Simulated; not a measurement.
# SiO2 (P4_2/mnm): Si_i (4-fold void), q = +2, part 2 of 2

One charge state (+2) of a self-interstitial in SiO2 (P4_2/mnm), run in a cell of 96 host atoms with 1 Si put in.

Plane-wave PAW DFT, r2SCAN; relaxation and single points of a defect supercell at fixed charge in a uniform background.

So far. Step 2 (Relaxing the atoms, r2SCAN): Among the atoms that came to bonding distance: O78–Si97 1.66 Å (from 2.51).

## (3) Single point on the relaxed structure

Level of this step: plane-wave PAW DFT, r2SCAN; single point of a charged defect supercell on the structure relaxed with r2SCAN; PAW set soft_1.

Defect states can disperse in a cell of this size, so the energy is taken again at a 2×2×2 shifted mesh, on the relaxed structure. This run also reports how far each state near the gap is spread.

The sampling is now a 2×2×2 shifted mesh.

File qp2.point/input.yaml:

```yaml
crystal:
  checkpoint: "../qp2.relax.run"
  host: checkpoint
total_charge: 2
basis:
  ecutwfc: 500
  xc_grid: 2
hamiltonian:
  xc: r2scan
  pseudopotentials: { kind: paw, paw: { folder: soft_1 } }
kpoints:
  mp_grid: { grid: [2, 2, 2], shift: [0.5, 0.5, 0.5] }
scf:
  occupations: { method: fermi_dirac, width: 0.01 }
  max_iter: 80
output:
  forces: true
  eigenvalues: true
  charged_corrections:
    epsilon: [3.41, 3.41, 3.58]
    static_epsilon: [11.6, 11.6, 9.01]
    defect_position: [0.6875, 0.4375, 0.5625]
  eigenstates: { localisation: true }
  populations: true
  band_densities: [{ bands: [v1, v1] }, { bands: [c1, c1] }]
  write_density: true
  write_potential: true
  volumetric_format: npy
checkpoint:
  read: "../qp2.relax.run"
  write: "../qp2.point.run"
  compress: false
  write_wavefunctions: false
  write_every: 100000
```

Run with:

```console
dft run input.yaml --threads 8 --pin off --max-ram 22609MiB --backend cpu --events-out ev --progress --plain --runs-dir out
```

Numbers of over 12 decimals in the logs are rounded to 6 here.

What it wrote:

```text
[...]
crystal.checkpoint: the structure is that of <dir>, a `relax` run, at its step 17: its result, under r2scan at a charge of 2 e; 97 atoms read, 0 with a starting moment; crystal.structure_sha256 for this input is
[...]
Crystal: 97 atoms, lattice volume = 747.688 Å³
Basis set: ecut = 500 eV, 18959 PW (Γ), exchange–correlation on 150×150×180 points (8 copies of the dense FFT grid, shifted against one another)
Bands: 354, of which v1, the nominal top of the filled ones, is band 257 counted from 1 (256 counted from 0)
Symmetry: 1 space group operations
[...]
k-points: 4 of 8 (time reversal used)
[...]
SCF iter   1: F=—  HF=-57607.175023 eV  |F-HF|=—  |Δ(HF+E_count)|=         —  Δρ=4.58e-4  dr2=1.01e-3  dr2_τ=8.04e-5  ethr=1.07e-7  ⟨swp⟩=12.2  Hψ=14033  notcnv=0  defer=26
eigensolver tolerance schedule calibrated: the retry pair's looser diagonalisation under-reported the residual by θ = 0.45 (0.10/decade); [...]
[...]
SCF iter   2: F=—  HF=-57607.174817 eV  |F-HF|=—  |Δ(HF+E_count)|=   2.06e-4  Δρ=1.73e-4  dr2=9.93e-5  dr2_τ=1.71e-5  ethr=1.07e-7  ⟨swp⟩=3.0  Hψ=2556  notcnv=0  defer=13
[...]
SCF iter   5: F=-57607.175521 eV  HF=-57607.175521 eV  |F-HF|=3.78e-8  |Δ(HF+E_count)|=   1.66e-7  Δρ=3.63e-6  dr2=6.19e-8  dr2_τ=9.32e-9  ethr=1.87e-11  ⟨swp⟩=20.5  Hψ=12597  notcnv=0
SCF 1 converged in 5 iterations: F = -57607.175521 eV  dr2 = 6.19e-8
[...]
SCF converged after 5 iterations
Free energy (F): -57607.175521 eV
[...]
Internal energy: -57607.175521 eV  (E = F + TS)
E sigma→0 (E₀):  -57607.175521 eV
Fermi energy:    14.759346 eV
[...]
--- Forces (eV/Å), atoms counted from 1 ---
  atom   1  Si    -0.00076830     0.00626742     0.00500556
  atom   2  Si     0.00101788    -0.00416398     0.00375877
  [... 28 atoms left out ...]
  atom  31  O      0.01993884     0.01844010     0.00389322
  [... 20 atoms left out ...]
  atom  52  Si     0.00245460    -0.00070431    -0.00057624
  [... 9 atoms left out ...]
  atom  62  Si     0.00361718    -0.00315295     0.00203401
  [... 5 atoms left out ...]
  atom  68  O      0.02362293     0.02467935     0.00111603
  atom  69  O      0.02374409    -0.02664963    -0.00499875
  atom  70  O      0.00635519     0.00011854     0.00006045
  [... 12 atoms left out ...]
  atom  83  O     -0.03553416     0.01788642    -0.00866531
  [... 1 atom left out ...]
  atom  85  Si    -0.00465528     0.00087373     0.00330353
  [... 3 atoms left out ...]
  atom  89  O     -0.01046468    -0.01963443     0.00733554
  [... 7 atoms left out ...]
  atom  97  Si     0.02320209     0.00719350    -0.00443088
  max |Σ_I F_I| component: 3.67e-3 eV/Å
[...]
F Makov-Payne    = n/a  (the rows are of the electrons' constant alone; dft place-levels tells what screens the charge)
[...]
--- Band table (eV) ---
[...]
[... further k-points left out ...]
--- Löwdin populations: 97 sites ---
  site symbol       q [e]
     0     Si      2.3215
     1     Si      2.3215
  [... 28 atoms left out ...]
    30      O      6.7332
  [... 20 atoms left out ...]
    51     Si      2.3325
  [... 9 atoms left out ...]
    61     Si      2.3217
  [... 5 atoms left out ...]
    67      O      6.7332
    68      O      6.7349
    69      O      6.7191
  [... 12 atoms left out ...]
    82      O      6.6870
  [... 1 atom left out ...]
    84     Si      2.3265
  [... 3 atoms left out ...]
    88      O      6.7175
  [... 7 atoms left out ...]
    96     Si      2.6509
  spilling = 0.012057 (of n_electrons = 514.000000)
--- Band densities, each state counted as filled ---
  window                                       electrons  max residual (eV)  cut levels
  bands: [v1, v1]                               2.000000             3.2e-9           0
  bands: [c1, c1]                               2.000000             3.9e-4           0
```

It took 83 s on 8 threads of Arm Neoverse V2, shared host; peak memory 6.2 GiB.

Under r2SCAN at a 2×2×2 shifted mesh the largest force component on this structure is 0.04 eV/Å.

From eigenstates.tsv, first k-point; energies on the run's zero. The participation number counts the atoms that a state is spread over, of 97; bands count from 0.

```
spin  band  energy (eV)  occupation  participation  largest share on  share
both   251        9.373        2.00           34.9               O94   0.07
both   252        9.445        2.00           47.4               O59   0.04
both   253        9.525        2.00           46.4               O56   0.04
both   254        9.678        2.00           53.5               O10   0.04
both   255       10.194        2.00           58.0                O6   0.03
both   256       12.268        2.00            6.4              Si87   0.25
both   257       17.213        0.00           79.5              Si52   0.03
both   258       18.198        0.00           47.0              Si97   0.07
both   259       18.330        0.00           20.9              Si87   0.12
both   260       18.455        0.00           51.5              Si86   0.04
both   261       18.507        0.00           64.3              Si39   0.04
```

Under r2SCAN at the first k-point of a 2×2×2 shifted mesh, the highest filled state is spread over 6 of 97 atoms, and the lowest empty one, 4.95 eV above it, is spread over 80 of 97 atoms.

Löwdin populations of the atoms near the centre, and their excess over far atoms of the same element, which can also hold differences between inequivalent host sites (the log counts sites from 0):

| atom | distance from the centre (Å) | electrons | excess |
| --- | --- | --- | --- |
| Si97 | 1.27 | 2.651 | 0.325 |
| O83 | 1.47 | 6.687 | -0.038 |
| O70 | 1.61 | 6.719 | -0.006 |
| O89 | 1.68 | 6.717 | -0.008 |
| O68 | 1.70 | 6.733 | 0.008 |
| Si52 | 2.27 | 2.332 | 0.007 |
| Si62 | 2.28 | 2.322 | -0.004 |
| Si85 | 2.32 | 2.326 | 0.001 |

Smooth density of the highest filled band in the ac plane at fractional y = 0.438, through the centre, with atoms of O and Si within 0.45 Å of it.

Values in units of 1e-2 Å⁻³, 13 rows by 16 columns, each cell a mean:
```
0.0 0.0 0.0 0.0 0.0 0.5 3.7 5.9 0.4 0.0 0.0 0.0 0.0 0.0 0.0 0.0
0.0 0.0 0.0 0.0 0.0 0.0 0.2 1.7 2.2 0.4 0.0 0.0 0.0 0.0 0.0 0.0
0.0 0.0 0.0 0.0 0.0 0.0 0.1 0.4 0.6 0.2 0.0 0.0 0.0 0.0 0.0 0.0
0.0 0.0 0.0 0.0 0.0 0.2 1.5 3.3 0.5 0.2 0.1 1.0 0.9 0.1 0.0 0.0
0.0 0.0 0.0 0.1 0.3 0.1 1.1 8.9 2.6 0.2 0.0 2.4 8.0 2.5 0.1 0.0
0.0 0.0 0.0 0.0 0.1 0.0 0.0 0.5 0.7 0.1 0.0 0.0 0.6 5.6 2.1 0.3
0.0 0.0 0.0 0.0 0.0 0.0 0.0 0.0 0.0 0.0 0.0 0.0 0.0 0.1 0.4 0.2
0.0 0.0 0.0 0.0 0.0 0.0 0.0 0.0 0.0 0.0 0.0 0.0 0.0 0.0 0.0 0.0
0.0 0.0 0.0 0.0 0.0 0.0 0.0 0.0 0.0 0.0 0.0 0.0 0.0 0.0 0.0 0.0
0.0 0.0 0.1 0.1 0.1 0.0 0.0 0.0 0.0 0.0 0.0 0.0 0.0 0.0 0.0 0.0
0.0 0.0 0.0 0.4 0.6 0.0 0.0 0.0 0.0 0.0 0.0 0.0 0.0 0.0 0.0 0.0
0.0 0.0 0.0 0.1 0.7 0.4 0.0 0.0 0.0 0.0 0.0 0.0 0.0 0.0 0.0 0.0
0.0 0.0 0.0 0.0 0.0 0.2 0.7 0.5 0.0 0.0 0.0 0.0 0.0 0.0 0.0 0.0
```
Columns run along a (9.9 Å), rows up along c (11.8 Å). Atoms in or near the plane, at fractional coordinates: O at (0.28, 0.13), O at (0.27, 0.62), Si at (0.01, 0.50), O at (0.78, 0.12), O at (0.79, 0.62), Si at (0.50, 0.02), O at (0.49, 0.66), O at (0.48, 0.88).

Smooth density of the lowest empty band in the ac plane at fractional y = 0.438, through the centre, with atoms of O and Si within 0.45 Å of it.

Ten steps, logarithmic in the rise over the least value, from '0' (0.00 × 1e-2 Å⁻³) to '9' (4.00 × 1e-2 Å⁻³), each cell a mean:
```
5664111232244356652123432123
2444111356447744542124664223
5312101367765774221014676535
4410000368888543101003577643
2100000146789863001112456654
3221100012467765311101234433
3122101100146633322100011124
5301114541037874122124301124
2210003674112565113226761222
4310001465134443223324784134
5553100011134566532332243124
5664200111134567741123310024
5665211233212467752223553113
2454211345422335653225787434
6323200256653563233236899746
6521100246665354212346899864
3210000135666532001124689875
3221000012444443211012456644
4222112201112332221021122146
6411125651112453111156511136
3310103675233233100037751332
5321100355245543100003551345
6653100001134456531100001345
5664100000013466642111111345
```
Columns run along a (9.9 Å), rows up along c (11.8 Å). Atoms in or near the plane, at fractional coordinates: O at (0.28, 0.13), O at (0.27, 0.62), Si at (0.01, 0.50), O at (0.78, 0.12), O at (0.79, 0.62), Si at (0.50, 0.02), O at (0.49, 0.66), O at (0.48, 0.88).

Valence density in the ac plane at fractional y = 0.438, through the centre, with atoms of O and Si within 0.45 Å of it. It is the smooth field of the valence electrons, not physical close to the nuclei.

Ten steps, logarithmic in the rise over the least value, from '_' (0.0 e/Å³) to '@' (6.7 e/Å³), each cell a mean:
```
--------======::..::--++**++==------======::....::--====
++--::--==++++++----==**%%%%**==::--==++++++--::--==****
##**--..::==++++++----++##%%%%**--..::==++++++----++**%%
##**==::__..::--==------++**##**==..__..::--==------++**
======::..____..::::------------::..______..::::----====
--::::::......____::==++++++--::....__..______..--++++++
**==::::--==++==::..--**%%%%**==::..::--====::..::==**##
%%**==::--**%%%%**==::++##@@%%**==::::==##%%##==::--++##
****==::::==##@@@@##==--++##%%##++--::==##@@@@%%++----++
====--::....==##%%##++==--==++++==--::::==##@@@@##++----
----::....__..::==++====--------::::::..::--++****++==--
--------::::........::------------------::....::--------
--------======--....::--====--------==++==--::..::--====
++==::--==++**++==::--==++**++==::::--++++++==::--==++**
%%**==::::==++++++==--==**####**--....::======----==**##
####++::__..::--====----++**####++::____..::--------++**
==++==::..____..::::------====++==::..______..::----====
==--::::::::::......--==++++--::::::::::....__..--++++++
**==::::--++**++--..::==**##**==::..--==++==--..::==**##
%%**==::--++%%@@##++::--++####**==::--++##%%##==::--++##
****==::..==##@@@@##++----++****==::..==##@@@@##++----++
====--::__..--**####**==----====--::__..==**%%##**==----
----::..______..--======--::::--::..______::--======----
--------::::..____..::--------------::::..__....::::----
```
Columns run along a (9.9 Å), rows up along c (11.8 Å). Atoms in or near the plane, at fractional coordinates: O at (0.28, 0.13), O at (0.27, 0.62), Si at (0.01, 0.50), O at (0.78, 0.12), O at (0.79, 0.62), Si at (0.50, 0.02), O at (0.49, 0.66), O at (0.48, 0.88).

## (4) What came out

| Property | Result |
| --- | --- |
| charge | +2 |
| total moment | none, the run has no spin polarisation |
| energy gained in the first finished relaxation of this state as set up | 16.88 eV, from the start as set up |
| largest displacement from the places given at the start | 1.27 Å |
| neighbours of Si97 | O 1.65, O 1.66, O 1.66, O 1.92, Si 2.09, Si 2.66, Si 2.66, O 2.66 Å |
| highest filled state at the first k-point | spread over 6 of 97 atoms |
| lowest empty state at the first k-point | 4.95 eV above it, spread over 80 of 97 atoms |

What this shows: At charge +2 the cell relaxes by 16.88 eV from its start (a figure that depends in part on that start) in its first finished relaxation; after the last one (r2SCAN) atoms stand up to 1.27 Å from the places given at the start; at the first k-point the highest filled state is spread over 6 of 97 atoms and the lowest empty one lies 4.95 eV above it. The energy fell by 16.882 eV from the randomly displaced start; against the sites as typed, Si97 ends farthest off, by 1.27 Å, once the mean shift is taken out. Si97 ends 1.27 Å from where it was put, so the defect's name tells the start alone. What this leaves open: r2SCAN makes the gap too small and tends to spread out bound carriers.

[Logs are printed without paths, hosts, clocks, repeated set-up lines and the standing remarks that a program may print on its own settings, such as how far it seeks lower states.]

[Hosts, paths, dates, database ids (printed as entryN), source tags and the programs' standing remarks are cut or masked in the printed files.]

[A defect's name tells the site on which it was built; relaxed atoms can leave that site.]

[For some hosts the program warned that the k-mesh of the response run may be too coarse for force constants and the static dielectric constant; such warnings are not shown here.]
